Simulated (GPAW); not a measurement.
# 1T-NiCl2 monolayer: simulated STM images, part 2 of 2

Aim: Tersoff-Hamann images of 1T-NiCl2 monolayer at several biases.

GPAW 26.7.0; GPAW, PAW setups; layer in a repeated cell with vacuum, relaxation of atoms and in-plane cell (the session's first sound run).

So far. Step 2 (Relaxation): The relaxation lowered the energy of the cell by 1.62 eV (energies extrapolated to zero smearing; the optimiser's log prints free energies). The largest force left on a free atom is 4.5e-4 eV/Å.

## Step 3: Plane waves, PBE (continued)

Level of this step: GPAW, PAW setups; slab in vacuum (GPAW).

Local density of states summed over the bias window over a1 and a2. Sample bias 2 V, constant height 4.0 Å over the top atom.

Ten even steps from '_' (1.40 × 1e-6 arbitrary) to '@' (2.02 × 1e-6 arbitrary):
```
::......::--==++++++++==--::......::
......--==++**********++==--......::
....--++##%%%%####%%%%##++--....::::
..::==##%%@@%%%%%%@@%%##==::..::::::
::--++%%@@@@@@@@@@@@%%++--::::::::::
::==**%%%%@@@@@@%%%%**==::::------::
--++**##%%@@@@%%##**++--::::----::::
--++**##%%@@%%##**++--::::::--::::::
==++**%%@@@@%%**++==::::::::::::::::
--++**%%%%%%**++--::::..........::::
--==++####++==--::::....____....::::
::--==++==--::::::::..______..::::::
::::----::::::::::::..____..::::::::
..........::------::......::------::
........::::----::::....::::----::::
......::::::--::::::::::::::--::::::
::::::::::::::::::::::::::::::::::::
::::......::::----==----::::......::
```
Columns: a1 from 0 to 0.944; rows upwards: a2 from 0 to 0.944.

The layer is gapped, so the Fermi level lies somewhere inside the gap, set by smearing and numerics, and these work functions are no property of the material; the band edges below the vacuum level are. The potential is flat to 8.9e-6 eV/Å where it is read, so the vacuum is wide enough.

## Step 4: A changed run

One more run, with changed settings.

Contents of run.py:

```python
import json
import numpy as np
from ase import Atoms
from gpaw import GPAW, PW

slab = Atoms(
    ['Cl', 'Ni', 'Cl'],
    positions=[
        [1.74914, 1.00986, 9.00000],
        [-0.00000, 0.00000, 10.31107],
        [0.00000, 2.01974, 11.62214]],
    cell=[[3.49828, -0.0, 0.0], [-1.74914, 3.0296, 0.0], [0.0, 0.0, 20.6221]],
    pbc=[True, True, False],
    magmoms=[0.0, 2.0, 0.0])

slab.calc = GPAW(mode=PW(400), xc='PBE', kpts={'size': (1, 1, 1), 'gamma': True},
                 occupations={'name': 'fermi-dirac', 'width': 0.05}, nbands='160%',
                 convergence={'density': 1e-05}, maxiter=100,
                 poissonsolver={'dipolelayer': 'xy'},
                 symmetry={'tolerance': 1e-3}, txt='slab.txt')
result = {}
energy = slab.get_potential_energy()
fermi = slab.calc.get_fermi_level()
v = slab.calc.get_electrostatic_potential().mean((0, 1)) - fermi
n = slab.calc.get_pseudo_density().mean((0, 1))
L = slab.cell[2, 2]
z = np.arange(len(v)) * L / len(v)
low, high = slab.positions[:, 2].min(), slab.positions[:, 2].max()
below, above = np.interp([low - 6.8, high + 6.8], z, v)
slopes = [np.interp(x, z, np.gradient(v, z)) for x in (low - 6.8, high + 6.8)]
eps = np.array([[slab.calc.get_eigenvalues(k, s) for k in range(len(slab.calc.get_ibz_k_points()))]
                for s in range(slab.calc.get_number_of_spins())]) - fermi
top, bottom = eps[eps < 0].max(), eps[eps > 0].min()
dipole = slab.get_dipole_moment()[2]
print(f'energy {energy:.4f} eV, Fermi level {fermi:.4f} eV, dipole {dipole:.5f} e A')
print(f'potential 6.8 A off the faces, from the Fermi level: lower {below:.4f} eV, upper {above:.4f} eV')
print(f'slope of the potential there: lower {slopes[0]:.5f}, upper {slopes[1]:.5f} eV/A')
print(f'nearest levels on the mesh: {top:.4f} and {bottom:.4f} eV')
print('magnetic moment', round(slab.get_magnetic_moment(), 3))
result.update(energy=energy, fermi=fermi, dipole=dipole, below=below, above=above, slopes=slopes, edges=[top, bottom],
              z=z.tolist(), v=v.tolist(), n=n.tolist(), positions=slab.positions.tolist(),
              forces=slab.get_forces(apply_constraint=False).tolist(), moments=slab.get_magnetic_moments().tolist())
json.dump(result, open('result.json', 'w'))
```

Started as:

```console
$ OMP_NUM_THREADS=1 OPENBLAS_NUM_THREADS=1 python run.py
```

Output:

```text
energy -6.3600 eV, Fermi level -3.1272 eV, dipole 0.00040 e A
potential 6.8 A off the faces, from the Fermi level: lower 5.9001 eV, upper 5.8936 eV
slope of the potential there: lower -0.00001, upper 0.00001 eV/A
nearest levels on the mesh: -0.7655 and 0.7643 eV
magnetic moment 2.0
```

Run time: 12 s. Hardware: 1 thread of Intel Xeon Platinum 8259CL at 2.50GHz (Skylake/Cascade Lake), shared host; peak memory 0.19 GiB.

The run finished. A setting was moved off its sound value on purpose, so it serves as a test and not as the result.

The fault put into the input: one k-point (kpts = [1, 1]).

Side by side:

| quantity | this run | sound run | difference |
| --- | --- | --- | --- |
| upper work function (eV) | 5.8936 | 6.0331 | -0.139 |
| lower work function (eV) | 5.9001 | 6.0396 | -0.139 |
| upper ionisation energy (eV) | 6.6591 | 6.6123 | 0.0468 |
| sum of the site moments (μB) | 1.6423 | 1.7531 | -0.111 |

One result that differs is the sum of the site moments, 1.64 μB against 1.75 μB.

## Step 5: Outcome

- work function, upper and lower face (Fermi level placed in the gap by the smearing): 6.033 and 6.040 eV
- ionisation energy from the upper face (highest filled level on the mesh): 6.61 eV
- electron affinity from the upper face (lowest empty Kohn-Sham level on the mesh): 5.39 eV
- dipole along the normal: 4.0e-4 e Å
- corrugation at -1.5 V: 0.183 Å
- corrugation at 2 V: 0.132 Å

The corrugation at constant current is largest at -1.5 V, where the tip height varies by 0.18 Å over the cell. Negative sample bias images filled states, positive bias empty ones. The levels nearest the Fermi level on the mesh lie 1.23 eV apart, so the slab is gapped there: the smearing puts the Fermi level inside the gap, and from either face the ionisation energy is the work function plus 0.58 eV. Both are Kohn-Sham levels on the mesh, and semilocal gaps are too small, so the affinity tends to come out too large and the ionisation energy too small. The images are of Tersoff-Hamann type: an s-wave tip, no tip-sample forces, heights closer than in a microscope. Biases count from a Fermi level whose place in the gap is arbitrary, so only their reach past the band edges has a meaning. The small printed dipole stands for a step of -6.9 meV from the lower to the upper face, and the probes find -6.5 meV; values this small are near the numerical noise of both. One magnetic start was tried; another order may lie lower. The layer's cell and atoms come from the relaxation; spin-orbit coupling and temperature are left out.

[Logs are printed without paths, hosts, clocks, repeated set-up lines and the standing remarks that a program may print on its own settings, such as how far it seeks lower states.]

[Hosts, paths, dates, database ids (printed as entryN), source tags and the programs' standing remarks are cut or masked in the printed files.]
